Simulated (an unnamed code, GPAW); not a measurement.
## Work function of Ca/Cu(111) at several levels

Aim: the work function of both faces of Ca/Cu(111), and its spread over functionals and bases.

Method: unnamed-code plane waves; slab in vacuum with a dipole correction, relaxation; PAW set soft_1, in the first sound run; inputs show where later runs differ, in GPAW 26.7.0 and the unnamed code.

## (1) The starting structure

The cell holds 17 atoms: 16 Cu and 1 Ca. Its edges and angles: a = 5.105 Å, b = 5.105 Å, c = 23.487 Å, α = 90.0°, β = 90.0°, γ = 60.0°. Vacuum lies along c.

## (2) Relaxation

Forces are removed first; all later runs use this geometry. The lowest 12 atoms are held at bulk positions and keep their forces.

input.yaml reads:

```yaml
crystal:
  lattice:
    - [5.1053109602, 0.0, 0.0]
    - [2.5526554801, 4.4213289857, 0.0]
    - [0.0, 0.0, 23.4867034153]
  atoms:
    - { symbol: Cu, position: [0.0, 0.0, 0.2980409756] }
    - { symbol: Cu, position: [0.1666666666, 0.1666666666, 0.386782015] }
    - { symbol: Cu, position: [0.3333333334, 0.3333333334, 0.4755230543] }
    - { symbol: Cu, position: [0.0, 0.0, 0.5642640936] }
    - { symbol: Cu, position: [0.0, 0.5, 0.2980409756] }
    - { symbol: Cu, position: [0.1666666666, 0.6666666667, 0.386782015] }
    - { symbol: Cu, position: [0.3333333334, 0.8333333334, 0.4755230543] }
    - { symbol: Cu, position: [0.0, 0.5, 0.5642640936] }
    - { symbol: Cu, position: [0.5, 0.0, 0.2980409756] }
    - { symbol: Cu, position: [0.6666666666, 0.1666666666, 0.386782015] }
    - { symbol: Cu, position: [0.8333333334, 0.3333333334, 0.4755230543] }
    - { symbol: Cu, position: [0.5, 0.0, 0.5642640936] }
    - { symbol: Cu, position: [0.5, 0.5, 0.2980409756] }
    - { symbol: Cu, position: [0.6666666666, 0.6666666667, 0.386782015] }
    - { symbol: Cu, position: [0.8333333333, 0.8333333334, 0.4755230543] }
    - { symbol: Cu, position: [0.5, 0.5, 0.5642640936] }
    - { symbol: Ca, position: [0.0, 0.0, 0.7019590244] }
kpoints:
  mp_grid: { grid: [7, 7, 1] }
hamiltonian:
  xc: pbe
  pseudopotentials: { kind: paw, paw: { folder: soft_1 } }
scf:
  occupations: { method: fermi_dirac, width: 0.1 }
efield:
  axis: 3
  dipole_correction: true
  ramp_width: 0.05
relax:
  f_tol: 0.02
  max_steps: 60
  constraints: [{ sites: [0, 1, 2, 4, 5, 6, 8, 9, 10, 12, 13, 14] }]
output:
  write_potential: true
  write_density: true
  volumetric_format: npy
```

Command:

```bash
$ dft run input.yaml --threads 4 --pin off --max-ram 8192MiB --backend cpu --events-out ev --progress --plain --runs-dir out
```

Numbers of over 12 decimals in the logs are rounded to 6 here.

Output:

```text
Engine: dft, x86_64-unknown-linux-gnu
Pseudopotentials: kind: paw
Pseudopotential: Cu, paw, valence charge 19, recommended cutoff 420 eV (normal), soft_1/Cu.paw
Pseudopotential: Ca, paw, valence charge 10, recommended cutoff 420 eV (normal), soft_1/Ca.paw
Functional definition: PBE
  parameter kappa = 0.804
  parameter beta = 0.066725
  exchange = pbe_x(kappa = kappa, mu = beta*pi^2/3)
  correlation = pbe_c(beta = beta)
Crystal: 17 atoms, lattice volume = 530.148 Å³
Basis set: ecut = 420 eV, 10381 PW (Γ), exchange–correlation on 72×72×320 points (8 copies of the dense FFT grid, shifted against one another)
Bands: 189, of which v1, the nominal top of the filled ones, is band 157 counted from 1 (156 counted from 0)
Symmetry: 6 space group operations
Space group: P3m1 (ITA 156), of the structure as read, at distance tolerance 8.1e-5 Å
k-points: 8 of 49 (time reversal used)
Non-local potential: Cu, projectors of the file, l = 0: 3, l = 1: 2, l = 2: 3, l = 3: 1
Non-local potential: Ca, projectors of the file, l = 0: 3, l = 1: 2, l = 2: 2
PAW form: soft (Blöchl's): semilocal exchange-correlation on the pseudo side does not see the compensation charge
PAW one-centre angular grid: Cu, 590 points (default); XC on 64 Gauss nodes
PAW one-centre angular grid: Ca, 110 points (default); XC on 64 Gauss nodes
Initial density: superposition of atomic densities (neutral atoms: chi_scale 0, normalization atom)
Initial wavefunctions: pseudopotential atomic-orbital guess
Functional: x = pbe(κ = 0.804, μ = 0.219515), c = pbe(β = 0.066725)
SCF iter   1: F=—  HF=-107829.909523 eV  |F-HF|=—  |Δ(HF+E_count)|=         —  Δρ=1.47e-1  dr2=7.64e1  ethr=3.10e-3  p=-0.000 e·Å  D=-1.28e-5 V/Å  ΔV_dip=0.00 eV  dr2_dipole=5.49e0  V_vac-E_F(+/−)=4.22/4.22 eV  ⟨swp⟩=7.6  Hψ=6587  notcnv=0  defer=51
efield: sawtooth ramp at fractional position 0.9750 (placed from the atoms, in the widest stretch of the axis that holds none; the zero of the levels goes with the place), width 0.0500; the density the first Hamiltonian is built on has a dipole p = -0.000 e·Å; the dipole correction subtracts the counter field D = -1.28e-5 V/Å, which shifts the + side's vacuum level by +0.00 eV against the − side's; the planar-averaged density in the ramp window peaks in size at 7.3e-5 e/Å³
preconditioner: auto → LDOS  [metal: Δε(μ)=0.029 eV  Ē_g=7.171 eV  σ=0.100 eV  W_gap=0.07  n_scr=126 (ndim 8)  ℏωp=21.9 eV  f_vac=0.541  D(μ)=9.01/eV (n_scr^D=54)  β→1.0]
SCF iter   2: F=—  HF=-107904.833213 eV  |F-HF|=—  |Δ(HF+E_count)|=    7.49e1  Δρ=2.94e-1  dr2=4.12e2  ethr=3.10e-3  p=0.343 e·Å  D=1.17e-1 V/Å  ΔV_dip=-2.75 eV  dr2_dipole=9.70e1  V_vac-E_F(+/−)=1.46/4.20 eV  ⟨swp⟩=4.0  Hψ=4827  notcnv=0  defer=102  recentre
SCF iter   3: F=—  HF=-107817.096297 eV  |F-HF|=—  |Δ(HF+E_count)|=    8.77e1  Δρ=3.08e-2  dr2=7.79e0  ethr=3.10e-3  p=0.109 e·Å  D=3.71e-2 V/Å  ΔV_dip=-0.87 eV  dr2_dipole=2.78e0  V_vac-E_F(+/−)=3.93/4.80 eV  ⟨swp⟩=4.0  Hψ=4045  notcnv=0  defer=119
SCF iter   4: F=—  HF=-107816.473506 eV  |F-HF|=—  |Δ(HF+E_count)|=   6.23e-1  Δρ=2.25e-2  dr2=2.23e0  ethr=2.48e-3  p=0.151 e·Å  D=5.16e-2 V/Å  ΔV_dip=-1.21 eV  dr2_dipole=5.56e-1  V_vac-E_F(+/−)=3.42/4.64 eV  ⟨swp⟩=2.8  Hψ=2526  notcnv=0  defer=101
SCF iter   5: F=—  HF=-107816.166782 eV  |F-HF|=—  |Δ(HF+E_count)|=   3.07e-1  Δρ=8.65e-3  dr2=7.28e-1  ethr=7.09e-4  p=0.177 e·Å  D=6.05e-2 V/Å  ΔV_dip=-1.42 eV  dr2_dipole=3.53e-1  V_vac-E_F(+/−)=3.37/4.79 eV  ⟨swp⟩=2.1  Hψ=2537  notcnv=0  defer=98
SCF iter   6: F=—  HF=-107816.111753 eV  |F-HF|=—  |Δ(HF+E_count)|=   5.50e-2  Δρ=2.99e-3  dr2=7.34e-2  ethr=2.32e-4  p=0.197 e·Å  D=6.73e-2 V/Å  ΔV_dip=-1.58 eV  dr2_dipole=3.74e-2  V_vac-E_F(+/−)=3.19/4.77 eV  ⟨swp⟩=2.1  Hψ=2240  notcnv=0  defer=98
SCF iter   7: F=—  HF=-107816.110851 eV  |F-HF|=—  |Δ(HF+E_count)|=   9.02e-4  Δρ=1.17e-3  dr2=9.36e-3  ethr=2.34e-5  p=0.207 e·Å  D=7.07e-2 V/Å  ΔV_dip=-1.66 eV  dr2_dipole=2.17e-3  V_vac-E_F(+/−)=3.11/4.77 eV  ⟨swp⟩=2.0  Hψ=2301  notcnv=0  defer=98
SCF iter   8: F=—  HF=-107816.110193 eV  |F-HF|=—  |Δ(HF+E_count)|=   6.59e-4  Δρ=6.16e-4  dr2=5.12e-3  ethr=2.98e-6  p=0.208 e·Å  D=7.10e-2 V/Å  ΔV_dip=-1.67 eV  dr2_dipole=2.04e-3  V_vac-E_F(+/−)=3.12/4.78 eV  ⟨swp⟩=2.0  Hψ=2315  notcnv=0  defer=98
SCF iter   9: F=—  HF=-107816.109946 eV  |F-HF|=—  |Δ(HF+E_count)|=   2.47e-4  Δρ=3.19e-4  dr2=8.93e-4  ethr=1.63e-6  p=0.207 e·Å  D=7.08e-2 V/Å  ΔV_dip=-1.66 eV  dr2_dipole=3.32e-4  V_vac-E_F(+/−)=3.13/4.79 eV  ⟨swp⟩=2.2  Hψ=1729  notcnv=0  defer=98
SCF iter  10: F=—  HF=-107816.109942 eV  |F-HF|=—  |Δ(HF+E_count)|=   4.13e-6  Δρ=1.85e-4  dr2=1.23e-4  ethr=2.85e-7  p=0.208 e·Å  D=7.09e-2 V/Å  ΔV_dip=-1.67 eV  dr2_dipole=2.16e-8  V_vac-E_F(+/−)=3.13/4.80 eV  ⟨swp⟩=2.0  Hψ=2053  notcnv=0  defer=98
SCF iter  11: F=—  HF=-107816.109934 eV  |F-HF|=—  |Δ(HF+E_count)|=   7.88e-6  Δρ=7.46e-5  dr2=3.11e-5  ethr=3.92e-8  p=0.208 e·Å  D=7.09e-2 V/Å  ΔV_dip=-1.67 eV  dr2_dipole=1.73e-7  V_vac-E_F(+/−)=3.13/4.80 eV  ⟨swp⟩=2.2  Hψ=2106  notcnv=0  defer=98
SCF iter  12: F=-107816.109943 eV  HF=-107816.109941 eV  |F-HF|=1.25e-6  |Δ(HF+E_count)|=   7.65e-6  Δρ=3.44e-5  dr2=8.31e-6  ethr=3.18e-9  p=0.208 e·Å  D=7.10e-2 V/Å  ΔV_dip=-1.67 eV  dr2_dipole=8.41e-7  V_vac-E_F(+/−)=3.13/4.80 eV  ⟨swp⟩=11.9  Hψ=13330  notcnv=0
WARN: efield: at this solve's end the planar-averaged density reaches 8.67e-5 e/Å³ inside the ramp window [0.9324, 0.0676] (bound 1e-5 e/Å³), and -6.46e-5 e/Å³ on another of its planes; by the running means of the window's planes the mean density over a ramp is at most 2.73e-5 e/Å³, which is held to the bound (the quickstart, § The vacuum guard, A window that rings); the window's nearer edge stands 5.41 Å from this s [...]
SCF 1 converged in 12 iterations: F = -107816.109943 eV  dr2 = 8.31e-6
  greatest PAW one-centre occupation: 1.000 electrons in one spin orbital (limit 2), on the Cu atom at site 12 (counted from 0), in its partial waves of l = 0
relax step   1: F+E_penalty+E_count = -107816.10994263 eV  Δ(F+E_penalty+E_count) = +0.000e0 eV  max|allowed force component| = 1.020e0 eV/Å  Δτ_max = 0.0000 Å  (12 SCF iters, dr2 threshold 1.00e-5 eV, accepted)
Initial density: handed on by an earlier stage of this run
Initial wavefunctions: those handed on with the density
iter 1 solved again at ethr=1.16e-5 eV; its pass at ethr=3.10e-3 eV (dr2=3.64e-2 eV) is discarded
[...]
SCF iter   2: F=—  HF=-107816.800574 eV  |F-HF|=—  |Δ(HF+E_count)|=   1.34e-4  Δρ=2.70e-4  dr2=2.91e-4  ethr=2.09e-7  p=0.269 e·Å  D=9.18e-2 V/Å  ΔV_dip=-2.16 eV  dr2_dipole=7.08e-6  V_vac-E_F(+/−)=2.63/4.78 eV  ⟨swp⟩=2.0  Hψ=2884  notcnv=0  defer=111
SCF iter   3: F=—  HF=-107816.800562 eV  |F-HF|=—  |Δ(HF+E_count)|=   1.21e-5  Δρ=3.17e-4  dr2=3.22e-4  ethr=9.25e-8  p=0.269 e·Å  D=9.18e-2 V/Å  ΔV_dip=-2.16 eV  dr2_dipole=1.77e-7  V_vac-E_F(+/−)=2.63/4.78 eV  ⟨swp⟩=2.0  Hψ=2595  notcnv=0  defer=111
SCF iter   4: F=—  HF=-107816.800523 eV  |F-HF|=—  |Δ(HF+E_count)|=   3.96e-5  Δρ=8.53e-5  dr2=2.95e-5  ethr=9.25e-8  p=0.269 e·Å  D=9.18e-2 V/Å  ΔV_dip=-2.16 eV  dr2_dipole=1.06e-6  V_vac-E_F(+/−)=2.63/4.78 eV  ⟨swp⟩=2.0  Hψ=1961  notcnv=0  defer=111
SCF iter   5: F=—  HF=-107816.800344 eV  |F-HF|=—  |Δ(HF+E_count)|=   1.78e-4  Δρ=4.96e-5  dr2=8.58e-6  ethr=9.40e-9  p=0.269 e·Å  D=9.18e-2 V/Å  ΔV_dip=-2.16 eV  dr2_dipole=5.47e-7  V_vac-E_F(+/−)=2.63/4.78 eV  ⟨swp⟩=2.0  Hψ=2124  notcnv=0  defer=111
SCF iter   6: F=—  HF=-107816.800343 eV  |F-HF|=—  |Δ(HF+E_count)|=   1.37e-6  Δρ=1.10e-5  dr2=8.54e-7  ethr=2.73e-9  p=0.269 e·Å  D=9.18e-2 V/Å  ΔV_dip=-2.16 eV  dr2_dipole=2.84e-7  V_vac-E_F(+/−)=2.63/4.78 eV  ⟨swp⟩=2.0  Hψ=1960  notcnv=0  defer=111
SCF iter   7: F=—  HF=-107816.800343 eV  |F-HF|=—  |Δ(HF+E_count)|=   1.37e-7  Δρ=6.77e-6  dr2=1.61e-7  ethr=2.72e-10  p=0.269 e·Å  D=9.18e-2 V/Å  ΔV_dip=-2.16 eV  dr2_dipole=7.47e-9  V_vac-E_F(+/−)=2.63/4.78 eV  ⟨swp⟩=2.5  Hψ=2616  notcnv=0  defer=111
SCF iter   8: F=-107816.800343 eV  HF=-107816.800343 eV  |F-HF|=2.74e-8  |Δ(HF+E_count)|=   1.26e-8  Δρ=3.00e-6  dr2=3.19e-8  ethr=3.18e-11  p=0.269 e·Å  D=9.18e-2 V/Å  ΔV_dip=-2.16 eV  dr2_dipole=2.30e-10  V_vac-E_F(+/−)=2.63/4.78 eV  ⟨swp⟩=9.9  Hψ=9762  notcnv=0
WARN: efield: at this solve's end the planar-averaged density reaches 4.57e-5 e/Å³ inside the ramp window [0.9324, 0.0676] (bound 1e-5 e/Å³), and -3.37e-5 e/Å³ on another of its planes; by the running means of the window's planes the mean density over a ramp is at most 1.24e-5 e/Å³, which is held to the bound (the quickstart, § The vacuum guard, A window that rings); the window's nearer edge stands 5.41 Å from this s [...]
SCF 7 converged in 8 iterations: F = -107816.800343 eV  dr2 = 3.19e-8
relax step   7: F+E_penalty+E_count = -107816.80034323 eV  Δ(F+E_penalty+E_count) = -3.579e-4 eV  max|allowed force component| = 9.684e-3 eV/Å  Δτ_max = 0.0073 Å  (8 SCF iters, accepted)
NSCF: frozen V_eff on 8 k-points
the band table was solved once a step of the walk had ended and its energy, with any forces and stress, was formed, with the checks that follow a solve (6410 applications of the Hamiltonian). They found nothing against the state; the energy, forces and stress were not computed again (output.eigenvalues in the input reference)
WARN: The output density's exchange-correlation potential varies sharply where the density is thin. Do not read a vacuum level from v_tot or v_xc, or from such a field of the output density. On a cell that repeats whose density bears no net charge and no dipole along the vacuum's axis use v_es (v_loc + v_h of the components); under efield.dipole_correction with no amplitude use v_es + v_field, which holds any externa [...]
SCF converged after 8 iterations
Free energy (F): -107816.800343 eV
Harris-Foulkes:  -107816.800343 eV  (|F-HF|=2.74e-8)
Internal energy: -107816.590933 eV  (E = F + TS)
E sigma→0 (E₀):  -107816.695638 eV
Entropy (-TS):   -0.209410 eV (-12.318 meV/atom)
Fermi energy:    4.279743 eV
Dipole field:    D = 0.091823 V/Å  (p = 0.269023 e·Å, saw-weighted, corrected)
Work function:   Φ+ = 2.6262 eV   Φ− = 4.7829 eV
Levels:          The Fermi level and band energies are counted from a zero that moves with the ramp; work functions are not
Vacuum region:   at the solve's end the planar-averaged density reaches 4.57e-5 e/Å³ inside the ramp window [0.9324, 0.0676] (bound 1e-5 e/Å³), and -3.37e-5 e/Å³ on another of its planes; by the running means of the window's planes the mean density over a ramp is at most 1.24e-5 e/Å³, which is held to the bound (the quickstart, § The vacuum guard, A window that rings)
--- Per-component energies (eV) ---
  E_band       = -9715.121805
  E_kinetic    = 4433.276334
  E_local      = -688876.978489  (includes V_loc(G=0)·N_el)
  E_nonlocal   = 14344.894209
  E_hartree    = 336938.085608
  E_xc         = -1222.392125
  E_vxc        = -1571.288610  (∫ρ·V_xc dr)
  E_paw        = -29919.781902  (= ΣΔE_a)
  E_vpaw       = -11962.394702  (= ΣTr[D̂ρ^β])
  E_aug_tail   = 0.015239  (compensation charges beyond the density's cutoff)
  E_efield     = 0.012351  (sawtooth field / dipole correction)
  E_vefield    = 41.252309  (∫n·V_field dr)
  E_ewald      = 256486.277843
  E_smearing   = -0.209410  (= −TS)
  E_closure    = 0.000000  (closes the sum)
  Σ components = -107816.800343   (vs F -107816.800343, Δ=0.00e0)
--- Forces (eV/Å), atoms counted from 1 ---
  atom   1  Cu    -0.00000000    -0.00000000     0.00901586
  atom   2  Cu     0.00421959     0.00243618     0.01456293
  atom   3  Cu     0.00000000     0.00000000     0.31630408
  atom   4  Cu     0.00000000     0.00000000     0.00968383
  atom   5  Cu     0.00287112    -0.00165764    -0.00093903
  atom   6  Cu    -0.00000000    -0.00487236     0.01456293
  atom   7  Cu     0.27802351    -0.16051695    -0.12751012
  atom   8  Cu     0.00087048    -0.00050257    -0.00149761
  atom   9  Cu    -0.00000000     0.00331528    -0.00093903
  atom  10  Cu    -0.00421959     0.00243618     0.01456293
  atom  11  Cu     0.00000000     0.32103390    -0.12751012
  atom  12  Cu     0.00000000     0.00100514    -0.00149761
  atom  13  Cu    -0.00287112    -0.00165764    -0.00093903
  atom  14  Cu    -0.00000000    -0.00000000     0.02043143
  atom  15  Cu    -0.27802351    -0.16051695    -0.12751012
  atom  16  Cu    -0.00087048    -0.00050257    -0.00149761
  atom  17  Ca    -0.00000000    -0.00000000    -0.00927467
  max |Σ_I F_I| component: 9.02e-6 eV/Å
--- Band table (eV; the first three rows and the last of 8) ---
  k-point 0: bands = [... 153 lower, 3.8434, 3.8434, 3.9346, 4.3304, 4.7611, 4.7611, 4.9731, 5.3773, ... 28 higher]
  k-point 1: bands = [... 153 lower, 3.7212, 3.8062, 3.9456, 3.9995, 4.5403, 4.5899, 4.6957, 4.7967, ... 28 higher]
  k-point 2: bands = [... 153 lower, 3.2713, 3.8219, 4.0388, 4.0536, 4.3556, 4.5221, 4.5334, 5.1981, ... 28 higher]
  k-point 7: bands = [... 153 lower, 2.7432, 3.0082, 3.5280, 3.5614, 4.3733, 5.1261, 5.2600, 5.3210, ... 28 higher]
--- Relaxed structure (7 steps of the walk, 7 accepted, 0 SCFs on fresh bases) ---
  F+E_penalty+E_count = -107816.80034323 eV   max|allowed force component| = 9.684e-3 eV/Å
  atoms:
    - { symbol: Cu, position: [-1.3061447347913529e-17, -3.201335134202249e-17, 0.2980409756] }
    - { symbol: Cu, position: [0.166667, 0.166667, 0.386782015] }
    - { symbol: Cu, position: [0.333333, 0.333333, 0.4755230543] }
    - { symbol: Cu, position: [-1.676648288268968e-17, -3.201335134202249e-17, 0.557010] }
    - { symbol: Cu, position: [-2.7755575615628914e-17, 0.500000, 0.2980409756] }
    - { symbol: Cu, position: [0.166667, 0.666667, 0.386782015] }
    - { symbol: Cu, position: [0.333333, 0.833333, 0.4755230543] }
    - { symbol: Cu, position: [-0.000168093, 0.500084, 0.569543] }
    - { symbol: Cu, position: [0.500000, -1.6774996104001728e-17, 0.2980409756] }
    - { symbol: Cu, position: [0.666667, 0.166667, 0.386782015] }
    - { symbol: Cu, position: [0.833333, 0.333333, 0.4755230543] }
    - { symbol: Cu, position: [0.500084, -0.000168093, 0.569543] }
    - { symbol: Cu, position: [0.500000, 0.500000, 0.2980409756] }
    - { symbol: Cu, position: [0.666667, 0.666667, 0.386782015] }
    - { symbol: Cu, position: [0.833333, 0.833333, 0.4755230543] }
    - { symbol: Cu, position: [0.500084, 0.500084, 0.569543] }
    - { symbol: Ca, position: [-3.1944087371157584e-17, -3.201335134202249e-17, 0.664989] }
```

Run time: 1.9 min. Hardware: 4 threads of Intel Xeon Platinum 8488C (Sapphire Rapids), shared host; peak memory 2.4 GiB; 7.2 min of CPU time.

Relaxation path:

```csv
step,energy less that of the first step (eV),largest force component (eV/Å)
1,0.0000,1.0196
2,-0.1839,1.0269
3,-0.3975,0.9067
4,-0.5624,0.6018
5,-0.6718,0.2687
6,-0.6900,0.0541
7,-0.6904,0.0097
```

The run keeps the 6 symmetry operations that it works with, so distortions that break them were not tested.

The atoms that moved most (Å):

```
atom      dx      dy      dz  length
Ca17   0.000   0.000  -0.868   0.868
 Cu4   0.000   0.000  -0.170   0.170
Cu16   0.001   0.000   0.124   0.124
 Cu8  -0.001   0.000   0.124   0.124
Cu12   0.000  -0.001   0.124   0.124
```

Final coordinates:

```
Cu Ca
1.0
     5.10531    0.00000    0.00000
     2.55266    4.42133    0.00000
     0.00000    0.00000   23.48670
Cu Ca
16 1
Cartesian
  0.0000 0.0000 7.0000
  1.2763 0.7369 9.0842
  2.5527 1.4738 11.1685
  0.0000 0.0000 13.0823
  1.2763 2.2107 7.0000
  2.5527 2.9476 9.0842
  3.8290 3.6844 11.1685
  1.2757 2.2110 13.3767
  2.5527 0.0000 7.0000
  3.8290 0.7369 9.0842
  5.1053 1.4738 11.1685
  2.5527 -0.0007 13.3767
  3.8290 2.2107 7.0000
  5.1053 2.9476 9.0842
  6.3816 3.6844 11.1685
  3.8296 2.2110 13.3767
  0.0000 0.0000 15.6184
```

This step gave:

- free energy: -107816.8003 eV
- smearing term TS: 0.2094 eV
- symmetry operations: 6
- upper work function: 2.626 eV
- lower work function: 4.783 eV
- dipole along the normal: 0.2690 e·Å
- dipole field: 0.09182 V/Å
- vacuum level above: 6.906 eV
- vacuum level below: 9.063 eV

The electrostatic potential energy of an electron (with the applied field's), less the Fermi level, planar mean oscillates, so the rows of the table below give means over windows of 2.2 Å about each position, cut where the curve ends. Its maxima inside the range that stand out by 2 % of the span (Å: eV): 1.0: 4.78, 8.1: -0.0855, 10.1: -0.0310, 12.2: -0.0488, 14.5: 1.17. Its minima: 7.0: -19.9, 9.1: -20.1, 11.2: -20.1, 13.4: -19.2, 15.7: -4.73.

The electrostatic potential energy of an electron (with the applied field's), less the Fermi level, planar mean by z; means over each step:

```csv
z (Å),"electrostatic potential energy of an electron (with the applied field's), less the Fermi level, planar mean (eV)"
1.10,4.64
3.30,4.77
5.50,1.62
7.70,-10.00
9.90,-10.2
12.10,-9.78
14.30,-5.67
16.50,-1.03
18.70,2.45
20.90,2.62
23.10,2.76
```

Valence density, planar mean against z:

z (Å), valence density, planar mean (e/Å³) and a bar:
```
      3.5       0.00 
      4.0       0.00 
      4.5       0.00 
      5.0       0.01 
      5.5       0.03 
      6.0       0.13 #
      6.5       0.93 ######
      7.0       4.69 ##############################
      7.5       0.92 ######
      8.0       0.25 ##
      8.5       0.62 ####
      9.0       4.42 ############################
      9.5       1.42 #########
     10.0       0.26 ##
     10.5       0.47 ###
     11.0       3.81 ########################
     11.5       2.10 #############
     12.0       0.29 ##
     12.5       0.36 ##
     13.0       2.39 ###############
     13.5       3.52 ######################
     14.0       0.45 ###
     14.5       0.12 #
     15.0       0.15 #
     15.5       0.36 ##
     16.0       0.25 ##
     16.5       0.05 
     17.0       0.01 
     17.5       0.01 
     18.0       0.00 
     18.5       0.00 
     19.0       0.00 
     19.5       0.00
```

The relaxation lowered the energy of the cell by 0.690 eV.

[end of part 1 of 3]

[Logs are printed without paths, hosts, clocks, repeated set-up lines and the standing remarks that a program may print on its own settings, such as how far it seeks lower states.]

[Hosts, paths, dates, database ids (printed as entryN), source tags and the programs' standing remarks are cut or masked in the printed files.]
